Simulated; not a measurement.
# Σ13 (510)[001] symmetric tilt boundary in BaF2 (156 atoms): cheaper and dearer calculations compared, part 2 of 3

One fixed geometry of Σ13 (510)[001] symmetric tilt boundary in BaF2 (156 atoms) is solved on a ladder of settings. A setting counts as converged where the r.m.s. difference of forces stays under 1 % of the r.m.s. force.

Kohn-Sham DFT, PBE, PAW (set soft_2), plane waves.

The cell: 52 Ba and 104 F. The host structure and its lattice constant were typed by rule, without a check against the phase diagram. Spin–orbit coupling is left out.

So far. Step 3 (Dispersion D3(BJ)): Forces differ from the reference by 4.9 meV/Å r.m.s., 0.71 % of their size; the pressure by -0.90 GPa. Step 4 (Cutoff 350 eV): Forces differ from the reference by 1.7 meV/Å r.m.s., 0.24 % of their size, well within a tolerance of 1 %; the energy by +75 meV/atom and the pressure by -0.024 GPa.

## (5) Γ point alone

Dropping to Γ tests how far the cell itself samples the zone.

input.yaml

```yaml
crystal:
  lattice:
    - [6.2, 0.0, 0.0]
    - [0.0, 15.80696, 0.0]
    - [0.0, 0.0, 35.05392]
  atoms:
    [... the 156 atom lines of step 2 ...]
kpoints:
  mp_grid: { grid: [1, 1, 1] }
hamiltonian:
  xc: pbe
scf:
  occupations: { method: gaussian, width: 0.025 }
output:
  forces: true
  stress: true
  populations: true
  dos:
    method: { smearing: { sigma: 0.15 } }
    de: 0.1
    projected:
      site_lists:
        Ba: [Ba]
        F: [F]
        lower_grain: [0, 1, 2, 3, 4, 5, 6, 7, 8, 9, 10, 11, 12, 13, 14, 15, 16, 17, 18, 19, 20, 21, 22, 23, 24, 25, 26, 27, 28, 29, 30, 31, 32, 33, 34, 35, 36, 37, 38, 39, 40, 41, 42, 43, 44, 45, 46, 47, 48, 49, 50, 51, 52, 53, 54, 55, 56, 57, 58, 59, 60, 61, 62, 63, 64, 65, 66, 67, 68, 69, 70, 71, 72, 73, 74, 75, 76, 77]
        upper_grain: [78, 79, 80, 81, 82, 83, 84, 85, 86, 87, 88, 89, 90, 91, 92, 93, 94, 95, 96, 97, 98, 99, 100, 101, 102, 103, 104, 105, 106, 107, 108, 109, 110, 111, 112, 113, 114, 115, 116, 117, 118, 119, 120, 121, 122, 123, 124, 125, 126, 127, 128, 129, 130, 131, 132, 133, 134, 135, 136, 137, 138, 139, 140, 141, 142, 143, 144, 145, 146, 147, 148, 149, 150, 151, 152, 153, 154, 155]
  eigenvalues: true
```

Launch:

```sh
dft run input.yaml --threads 4 --pin off --max-ram 15872MiB --backend cpu --events-out ev --progress --plain --runs-dir out
```

Numbers of over 12 decimals in the logs are rounded to 6 here.

The program printed:

```text
Engine: dft, x86_64-unknown-linux-gnu
Pseudopotentials: kind: paw
Pseudopotential: Ba, paw, valence charge 10, recommended cutoff 420 eV (normal), Ba.paw
Pseudopotential: F, paw, valence charge 7, recommended cutoff 420 eV (normal), F.paw
[... 5 lines on functional and potentials left out ...]
Crystal: 156 atoms, lattice volume = 3435.395 Å³
Basis set: ecut = 420 eV, 67265 PW (Γ), exchange–correlation on 90×216×480 points (8 copies of the dense FFT grid, shifted against one another)
Bands: 780, of which v1, the nominal top of the filled ones, is band 624 counted from 1 (623 counted from 0)
Symmetry: 1 space group operations
Space group: P1 (ITA 1), of the structure as read, at distance tolerance 1.5e-4 Å
k-points: 1
[... 5 lines on functional and potentials left out ...]
Initial density: superposition of atomic densities (neutral atoms: chi_scale 0, normalization atom), corrected by the library's trained network
Initial wavefunctions: pseudopotential atomic-orbital guess
Functional: x = pbe(κ = 0.804, μ = 0.219515), c = pbe(β = 0.066725)
SCF iter   1: F=—  HF=-393726.240529 eV  |F-HF|=—  |Δ(HF+E_count)|=         —  Δρ=2.81e-2  dr2=3.60e1  ethr=1.77e-3  ⟨swp⟩=7.0  Hψ=3581  notcnv=0  defer=105
preconditioner: auto → Resta (q_TF=auto, 2.305 Å⁻¹)  ε∞=3.4  [insulator: Δε(μ)=0.187 eV  Ē_g=13.558 eV  σ=0.025 eV  W_gap=1.00  n_scr=726 (ndim 8)  ℏωp=21.1 eV  f_vac=0.168  D(μ)=0.00/eV (n_scr^D=0)  ε∞_Penn≈3.4]
SCF iter   2: F=—  HF=-393736.842911 eV  |F-HF|=—  |Δ(HF+E_count)|=    1.06e1  Δρ=4.51e-2  dr2=6.68e1  ethr=1.77e-3  ⟨swp⟩=3.0  Hψ=1541  notcnv=0  defer=146
SCF iter   3: F=—  HF=-393731.929629 eV  |F-HF|=—  |Δ(HF+E_count)|=    4.91e0  Δρ=2.35e-2  dr2=3.34e1  ethr=1.77e-3  ⟨swp⟩=2.0  Hψ=1405  notcnv=0  defer=143
SCF iter   4: F=—  HF=-393728.242226 eV  |F-HF|=—  |Δ(HF+E_count)|=    3.69e0  Δρ=1.66e-2  dr2=2.19e1  ethr=1.77e-3  ⟨swp⟩=2.0  Hψ=1387  notcnv=0  defer=133
SCF iter   5: F=—  HF=-393727.073480 eV  |F-HF|=—  |Δ(HF+E_count)|=    1.17e0  Δρ=3.11e-2  dr2=7.32e1  ethr=1.75e-3  ⟨swp⟩=2.0  Hψ=669  notcnv=0  defer=134  recentre
SCF iter   6: F=—  HF=-393727.003829 eV  |F-HF|=—  |Δ(HF+E_count)|=   6.97e-2  Δρ=3.03e-2  dr2=7.68e1  ethr=1.75e-3  ⟨swp⟩=2.0  Hψ=906  notcnv=0  defer=136
SCF iter   7: F=—  HF=-393725.906934 eV  |F-HF|=—  |Δ(HF+E_count)|=    1.10e0  Δρ=2.23e-2  dr2=3.47e1  ethr=1.75e-3  ⟨swp⟩=1.0  Hψ=634  notcnv=0  defer=136
SCF iter   8: F=—  HF=-393725.788754 eV  |F-HF|=—  |Δ(HF+E_count)|=   1.18e-1  Δρ=1.14e-2  dr2=1.58e1  ethr=1.75e-3  ⟨swp⟩=1.0  Hψ=897  notcnv=0  defer=125
SCF iter   9: F=—  HF=-393726.309027 eV  |F-HF|=—  |Δ(HF+E_count)|=   5.20e-1  Δρ=2.82e-2  dr2=3.68e1  ethr=1.27e-3  ⟨swp⟩=2.0  Hψ=636  notcnv=0  defer=138  recentre
SCF iter  10: F=—  HF=-393725.909612 eV  |F-HF|=—  |Δ(HF+E_count)|=   3.99e-1  Δρ=1.20e-2  dr2=1.62e1  ethr=1.27e-3  ⟨swp⟩=1.0  Hψ=897  notcnv=0  defer=144
[...]
SCF iter  66: F=—  HF=-393725.114132 eV  |F-HF|=—  |Δ(HF+E_count)|=   2.31e-3  Δρ=2.80e-4  dr2=7.39e-3  ethr=5.96e-9  ⟨swp⟩=2.0  Hψ=1109  notcnv=0  defer=146
SCF iter  67: F=—  HF=-393725.114209 eV  |F-HF|=—  |Δ(HF+E_count)|=   7.66e-5  Δρ=8.78e-4  dr2=4.36e-2  ethr=5.96e-9  ⟨swp⟩=2.0  Hψ=668  notcnv=0  defer=146  recentre
SCF iter  68: F=—  HF=-393725.114125 eV  |F-HF|=—  |Δ(HF+E_count)|=   8.37e-5  Δρ=1.41e-4  dr2=1.03e-3  ethr=5.96e-9  ⟨swp⟩=2.0  Hψ=1105  notcnv=0  defer=146
SCF iter  69: F=—  HF=-393725.114123 eV  |F-HF|=—  |Δ(HF+E_count)|=   2.18e-6  Δρ=3.87e-5  dr2=7.20e-5  ethr=5.96e-9  ⟨swp⟩=1.0  Hψ=634  notcnv=0  defer=146
SCF iter  70: F=—  HF=-393725.114123 eV  |F-HF|=—  |Δ(HF+E_count)|=   2.14e-7  Δρ=2.39e-5  dr2=2.46e-5  ethr=5.77e-9  ⟨swp⟩=1.0  Hψ=634  notcnv=0  defer=146
SCF iter  71: F=—  HF=-393725.114123 eV  |F-HF|=—  |Δ(HF+E_count)|=   1.93e-7  Δρ=3.92e-5  dr2=1.31e-4  ethr=1.97e-9  ⟨swp⟩=19.0  Hψ=4647  notcnv=0
Mixer restart at iter 71: flushing history
iteration 71: the SCF's residuals had fallen too slowly under its mixing. It goes on by minimising its free energy, and can end on another state than longer mixing would; under `scf.algorithm: density_mixing` no SCF does so, but by `scf.convergence.dm_fallback`
SCF iter  72: F=—  HF=-393725.114127 eV  |F-HF|=—  |Δ(HF+E_count)|=   4.45e-6  Δρ=1.07e-4  dr2=1.12e-3  ethr=1.97e-9  ⟨swp⟩=6.0  Hψ=3614  notcnv=0
SCF iter  73: F=—  HF=-393725.114125 eV  |F-HF|=—  |Δ(HF+E_count)|=   2.65e-6  Δρ=2.43e-5  dr2=1.37e-4  ethr=1.97e-9  ⟨swp⟩=1.0  Hψ=1594  notcnv=0
SCF iter  74: F=—  HF=-393725.114124 eV  |F-HF|=—  |Δ(HF+E_count)|=   5.90e-7  Δρ=2.65e-6  dr2=6.36e-7  ethr=1.97e-9  ⟨swp⟩=2.0  Hψ=1824  notcnv=0
```

Wall time 7.5 min (4 threads of Intel Xeon Platinum 8488C (Sapphire Rapids), shared host); peak memory 7.1 GiB.

Residual by cycle:

cycle, log10 residual and a bar from the least value:
```
        1        1.6 ##############################
        8        1.2 #############################
       14        1.5 ##############################
       21        0.9 ############################
       28        1.5 ##############################
       34        1.4 #############################
       41        0.1 ########################
       47       -2.2 ###############
       54       -3.1 ############
       61       -3.6 ##########
       67       -1.4 ###################
       74       -6.2
```

The run was cut off at its time limit.

After 74 cycles the residual stands at 6.4e-7.

## (6) Cutoff 300 eV

A lower cutoff means fewer plane waves; the question is what that does to the forces. It goes from 420 to 300 eV.

Changes to input.yaml since step 5:

```diff
@@ -8,3 +8,3 @@
 kpoints:
-  mp_grid: { grid: [1, 1, 1] }
+  mp_grid: { grid: [2, 1, 1] }
 hamiltonian:
@@ -18,3 +18,3 @@
   dos:
-    method: { smearing: { sigma: 0.15 } }
+    method: { smearing: { sigma: 0.08 } }
     de: 0.1
@@ -27 +27,3 @@
   eigenvalues: true
+basis:
+  ecutwfc: "300 eV"
```

The program printed:

```text
[...]
Crystal: 156 atoms, lattice volume = 3435.395 Å³
Basis set: ecut = 300 eV, 40547 PW (Γ), exchange–correlation on 72×180×400 points (8 copies of the dense FFT grid, shifted against one another)
Bands: 780, of which v1, the nominal top of the filled ones, is band 624 counted from 1 (623 counted from 0)
Symmetry: 1 space group operations
[...]
k-points: 2
[...]
SCF iter   1: F=—  HF=-393660.332070 eV  |F-HF|=—  |Δ(HF+E_count)|=         —  Δρ=2.51e-2  dr2=1.11e1  ethr=1.77e-3  ⟨swp⟩=6.0  Hψ=6634  notcnv=0  defer=250
[...]
SCF iter  46: F=-393658.819614 eV  HF=-393658.819614 eV  |F-HF|=6.83e-8  |Δ(HF+E_count)|=   1.17e-8  Δρ=1.50e-6  dr2=9.64e-8  ethr=8.01e-12  ⟨swp⟩=23.5  Hψ=8966  notcnv=0
SCF 1 converged in 46 iterations: F = -393658.819614 eV  dr2 = 9.64e-8
[...]
SCF converged after 46 iterations
Free energy (F): -393658.819614 eV
[...]
Internal energy: -393658.793853 eV  (E = F + TS)
E sigma→0 (E₀):  -393658.806733 eV
Entropy (-TS):   -0.025761 eV (-0.165 meV/atom)
Fermi energy:    4.867852 eV
[...]
--- Forces (eV/Å), atoms counted from 1 ---
  atom   1  Ba    -0.31924771    -0.16301961     0.67425206
  atom   2  F      0.07659404    -0.01069138    -0.50393061
  atom   3  F     -0.21955332    -0.82785316    -1.05244899
  atom   4  Ba    -0.04125828     0.65130359     1.92294889
  atom   5  F      0.28636331    -0.81707786    -0.95943010
  atom   6  F      0.36468249     0.83620273    -0.07800759
  atom   7  Ba    -0.15660532    -1.32786780     0.91486121
  atom   8  F     -0.41241082     0.50734397     0.07917942
  atom   9  F      0.38414924     0.28084051    -0.99193663
  atom  10  Ba    -0.06349564     0.31178895     1.00217673
  atom  11  F     -0.10977908    -0.04318669    -0.37268950
  atom  12  F      0.09189359    -0.09296927     0.20222549
  atom  13  Ba     0.01004388    -0.15729119     0.11360204
  atom  14  F     -0.06220073    -0.06797616     0.04082322
[...]
atom 155  F      0.10893447    -0.46346302    -0.15138896
  atom 156  F     -0.07188319    -0.11004460     0.22818485
  max |Σ_I F_I| component: 1.09e-3 eV/Å
--- Stress (GPa, compression-positive) ---
        0.346868       0.010765       0.010261
        0.010765      -0.380301       0.007507
        0.010261       0.007507      -1.411481
  P = ⅓ Tr σ = -0.4816 GPa (-4.816 kbar)
--- Band table (eV) ---
[...]
--- Löwdin populations: 156 sites ---
  site symbol       q [e]
     0     Ba      8.1989
     1      F      7.8015
     2      F      7.6511
[...]
155      F      7.8019
  spilling = 0.008949 (of n_electrons = 1248.000000)
```

Run time: 4.6 min. Hardware: 4 threads; peak memory 8.5 GiB; 18 min of CPU time.

Forces differ from the reference by 12 meV/Å r.m.s., 1.8 % of their size, over a tolerance of 1 %; the energy by +434 meV/atom and the pressure by -0.30 GPa. The setting is coarser than the default on purpose.

## (7) Functional LDA

LDA has no gradient correction and tends to overbind.

This step: Kohn-Sham DFT, LDA, PAW (set soft_2), plane waves.

Changes to input.yaml since step 6:

```diff
@@ -10,3 +10,3 @@
 hamiltonian:
-  xc: pbe
+  xc: lda
 scf:
@@ -27,3 +27 @@
   eigenvalues: true
-basis:
-  ecutwfc: "300 eV"
```

The program printed:

```text
[...]
Crystal: 156 atoms, lattice volume = 3435.395 Å³
Basis set: ecut = 420 eV, 67265 PW (Γ)
Bands: 780, of which v1, the nominal top of the filled ones, is band 624 counted from 1 (623 counted from 0)
Symmetry: 1 space group operations
[...]
k-points: 2
[...]
SCF iter   1: F=—  HF=-383369.004895 eV  |F-HF|=—  |Δ(HF+E_count)|=         —  Δρ=1.93e-2  dr2=1.31e1  ethr=1.77e-3  ⟨swp⟩=7.0  Hψ=7161  notcnv=0  defer=206
[...]
SCF iter  35: F=—  HF=-383366.588324 eV  |F-HF|=—  |Δ(HF+E_count)|=   6.64e-9  Δρ=2.16e-6  dr2=1.66e-7  ethr=3.12e-11  ⟨swp⟩=1.0  Hψ=1262  notcnv=0  defer=298
SCF iter  36: F=-383366.588324 eV  HF=-383366.588324 eV  |F-HF|=7.64e-8  |Δ(HF+E_count)|=  4.66e-10  Δρ=1.63e-6  dr2=8.84e-8  ethr=8.01e-12  ⟨swp⟩=20.5  Hψ=9623  notcnv=0
SCF 1 converged in 36 iterations: F = -383366.588324 eV  dr2 = 8.84e-8
[...]
SCF converged after 36 iterations
Free energy (F): -383366.588324 eV
[...]
Internal energy: -383366.563529 eV  (E = F + TS)
E sigma→0 (E₀):  -383366.575927 eV
Entropy (-TS):   -0.024795 eV (-0.159 meV/atom)
Fermi energy:    4.466183 eV
[...]
Σ components = -383366.588324   (vs F -383366.588324, Δ=0.00e0)
--- Forces (eV/Å), atoms counted from 1 ---
  atom   1  Ba    -0.24914130    -0.14865771     0.63601622
  atom   2  F      0.08062028    -0.00386395    -0.49943649
  atom   3  F     -0.23655588    -0.85619031    -1.29234115
  atom   4  Ba    -0.00483028     0.64254162     1.88455499
[...]
atom 156  F     -0.05348024    -0.08465030     0.22541114
  max |Σ_I F_I| component: 3.97e-4 eV/Å
--- Stress (GPa, compression-positive) ---
       -4.323884       0.003249       0.007335
        0.003249      -4.990925       0.003332
        0.007335       0.003332      -5.967794
  P = ⅓ Tr σ = -5.0942 GPa (-50.942 kbar)
--- Band table (eV) ---
[...]
--- Löwdin populations: 156 sites ---
  site symbol       q [e]
     0     Ba      8.2155
     1      F      7.7725
     2      F      7.6282
[...]
155      F      7.7730
  spilling = 0.010608 (of n_electrons = 1248.000000)
```

Elapsed: 5.6 min, on 4 threads; peak memory 12 GiB.

Forces differ from the reference by 91 meV/Å r.m.s., 13 % of their size; the pressure by -4.9 GPa.

## (8) Support functions medium

The cell is solved in localised support functions. The level medium gives here a grid of 36×90×216 points and a radius of 4.08 Å. Besides, the program derives a nominal cutoff of 631 eV for this run, against the reference's 420.

This step: Kohn-Sham DFT, PBE, PAW (set soft_2), localised support functions (medium).

input.yaml, the sections that differ from step 7:

```yaml
hamiltonian:
  xc: pbe
scf:
  occupations: { method: gaussian, width: 0.025 }
  eigensolver: { kind: { support_functions: { accuracy: medium } } }
  mixing: { beta: 0.2 }
  max_iter: 150
output:
  forces: true
  stress: true
# crystal, kpoints: as in step 7
```

The program printed:

```text
Warning: scf.eigensolver.kind.support_functions: disabling space-group detection — the functions' gradient is summed over unrotated k-points, so no spatial operation reduces the k-mesh or symmetrises the density; time reversal is kept, so that k and −k are solved as one point where they differ and the mesh holds both, and exact exchange and, on two spinor components, a DFT+U term hold to it where the run has them: [...]
Warning: basis.ecutwfc = 631 eV, auto-derived: no grid that the accuracy of the support functions lays serves the files at the lower one that their records recommend; a deck with other species or settings can derive another value
settings of this run that can trade accuracy for cost: scf.eigensolver.kind.support_functions [...]
[...]
Crystal: 156 atoms, lattice volume = 3435.395 Å³
Basis set: ecut = 631 eV, 123699 PW (Γ), exchange–correlation on 108×270×576 points (8 copies of the dense FFT grid, shifted against one another)
Bands: 749, of which v1, the nominal top of the filled ones, is band 624 counted from 1 (623 counted from 0)
Symmetry: 1 space group operations
k-points: 2
[...]
Eigensolver: Support functions (medium, 36×90×216 points, laid for a spacing of at most 0.179762 Å, radius 4.076971 Å, up to 4.333070 Å in less dense regions, 1 species' potentials softened for the grid, 2 wholly corrected for its errors in the mean over positions, 2 with the egg-box correction, energy correction by stochastic trace)
[...]
SCF iter   1: F=—  HF=-393732.444861 eV  |F-HF|=—  |Δ(HF+E_count)|=         —  Δρ=7.29e-2  dr2=2.78e2  ethr=1.00e-1
[...]
SCF iter  60: F=—  HF=-393727.328725 eV  |F-HF|=—  |Δ(HF+E_count)|=   3.25e-4  Δρ=1.50e-5  dr2=9.48e-6  ethr=1.12e-9  κ⁻¹=9.8e-4(r=7)
SCF iter  61: F=-393727.329042 eV  HF=-393727.329042 eV  |F-HF|=7.89e-8  |Δ(HF+E_count)|=   3.17e-4  Δρ=8.81e-6  dr2=2.98e-6  ethr=7.60e-10
SCF 1 converged in 61 iterations: F = -393727.361828 eV  dr2 = 2.98e-6
[...]
SCF converged after 61 iterations
Stability not checked: this state was not tested for a lower state beside it, because the mixer in use, unlike msr1, does not test its closes by its own steps (another_mixer; see scf.mixing.algorithm and scf.lower_state_search)
Free energy (F): -393727.361828 eV
[...]
Internal energy: -393727.337027 eV  (E = F + TS)
E sigma→0 (E₀):  -393727.349427 eV
Entropy (-TS):   -0.024801 eV (-0.159 meV/atom)
Fermi energy:    4.901238 eV
[...]
Σ components = -393727.361828   (vs F -393727.361828, Δ=0.00e0)
--- Forces (eV/Å), atoms counted from 1 ---
  atom   1  Ba    -0.28610441    -0.15711694     0.66432557
  atom   2  F      0.07896761    -0.00793816    -0.50000504
  atom   3  F     -0.22905344    -0.82299857    -1.02944882
  atom   4  Ba    -0.02848662     0.65851538     1.92745662
[...]
atom 156  F     -0.06926630    -0.09787705     0.22541155
  max |Σ_I F_I| component: 2.07e-3 eV/Å
--- Stress (GPa, compression-positive) ---
        0.629619       0.009107       0.008788
        0.009107      -0.049800       0.008435
        0.008788       0.008435      -1.109632
  P = ⅓ Tr σ = -0.1766 GPa (-1.766 kbar)
--- Band table (eV) ---
[...]
guard bands above this table: 108 of the run's 749 bands (output.publish_guard_bands: true publishes all)
[...]
```

Elapsed: 15 min, on 4 threads; peak memory 6.9 GiB.

The program notes that the band table was not solved further than the SCF left it, the correction for the support functions is uncertain and it switched symmetry off.

Keys that differ from the reference: support_functions.accuracy = "medium", scf.max_iter = 150 and scf.mixing.beta = 0.2.

Forces differ from the reference by 0.31 meV/Å r.m.s., 0.044 % of their size, well within a tolerance of 1 %; the energy by -5.0 meV/atom. It took 15 min and 61 cycles; the reference's time can't be set against it, since the two runs asked for unlike analyses.

## (9) Support functions low

The level low is asked for. Here it resolves to the same grid and radius as in the run with support functions medium, so the basis is not new.

This step: Kohn-Sham DFT, PBE, PAW (set soft_2), localised support functions (low).

input.yaml, the sections that differ from step 8:

```yaml
scf:
  occupations: { method: gaussian, width: 0.025 }
  eigensolver: { kind: { support_functions: { accuracy: low } } }
  mixing: { beta: 0.2 }
  max_iter: 150
# crystal, kpoints, hamiltonian, output: as in step 8
```

The program printed:

```text
[...]
Crystal: 156 atoms, lattice volume = 3435.395 Å³
Basis set: ecut = 420 eV, 67265 PW (Γ), exchange–correlation on 90×240×540 points (8 copies of the dense FFT grid, shifted against one another)
Bands: 749, of which v1, the nominal top of the filled ones, is band 624 counted from 1 (623 counted from 0)
Symmetry: 1 space group operations
k-points: 2
[...]
Eigensolver: Support functions (low, 36×90×216 points, laid for a spacing of at most 0.181454 Å, radius 4.076971 Å, up to 4.333070 Å in less dense regions, 1 species' potentials softened for the grid, 2 wholly corrected for its errors in the mean over positions, 2 with the egg-box correction, energy correction by stochastic trace)
[...]
SCF iter   1: F=—  HF=-393732.407872 eV  |F-HF|=—  |Δ(HF+E_count)|=         —  Δρ=7.29e-2  dr2=2.78e2  ethr=1.00e-1
[...]
SCF iter  52: F=—  HF=-393727.325564 eV  |F-HF|=—  |Δ(HF+E_count)|=   4.31e-4  Δρ=3.83e-5  dr2=8.97e-5  ethr=1.59e-8  κ⁻¹=1.8e-3(r=7)
SCF iter  53: F=-393727.325957 eV  HF=-393727.325970 eV  |F-HF|=1.30e-5  |Δ(HF+E_count)|=   4.06e-4  Δρ=1.96e-5  dr2=3.12e-5  ethr=7.19e-9
SCF 1 converged in 53 iterations: F = -393727.361597 eV  dr2 = 3.12e-5
[...]
SCF converged after 53 iterations
[...]
Free energy (F): -393727.361597 eV
[...]
Internal energy: -393727.336793 eV  (E = F + TS)
E sigma→0 (E₀):  -393727.349195 eV
Entropy (-TS):   -0.024805 eV (-0.159 meV/atom)
Fermi energy:    4.902791 eV
[...]
Σ components = -393727.361597   (vs F -393727.361597, Δ=0.00e0)
--- Forces (eV/Å), atoms counted from 1 ---
  atom   1  Ba    -0.28614862    -0.15680294     0.66310692
  atom   2  F      0.07896051    -0.00803268    -0.49932186
  atom   3  F     -0.22912732    -0.82214225    -1.02911023
  atom   4  Ba    -0.02860837     0.65855308     1.92424230
[...]
atom 156  F     -0.06937155    -0.09784030     0.22516108
  max |Σ_I F_I| component: 4.04e-3 eV/Å
--- Stress (GPa, compression-positive) ---
        0.629314       0.009105       0.008786
        0.009105      -0.050051       0.008632
        0.008787       0.008632      -1.109990
  P = ⅓ Tr σ = -0.1769 GPa (-1.769 kbar)
--- Band table (eV) ---
[...]
```

The job ended after 13 min (4 threads; peak memory 6.5 GiB; 50 min of CPU time).

Keys that differ from the reference: support_functions.accuracy = "low", scf.max_iter = 150 and scf.mixing.beta = 0.2.

Forces differ from the reference by 0.57 meV/Å r.m.s., 0.082 % of their size, well within a tolerance of 1 %; the energy by -5.0 meV/atom. It took 13 min and 53 cycles; the reference's time can't be set against it, since the two runs asked for unlike analyses.

Runs without a result: Γ point alone (cut at the time limit).

[end of part 2 of 3]

[Logs are printed without paths, hosts, clocks, repeated set-up lines and the standing remarks that a program may print on its own settings, such as how far it seeks lower states.]

[Hosts, paths, dates, database ids (printed as entryN), source tags and the programs' standing remarks are cut or masked in the printed files.]
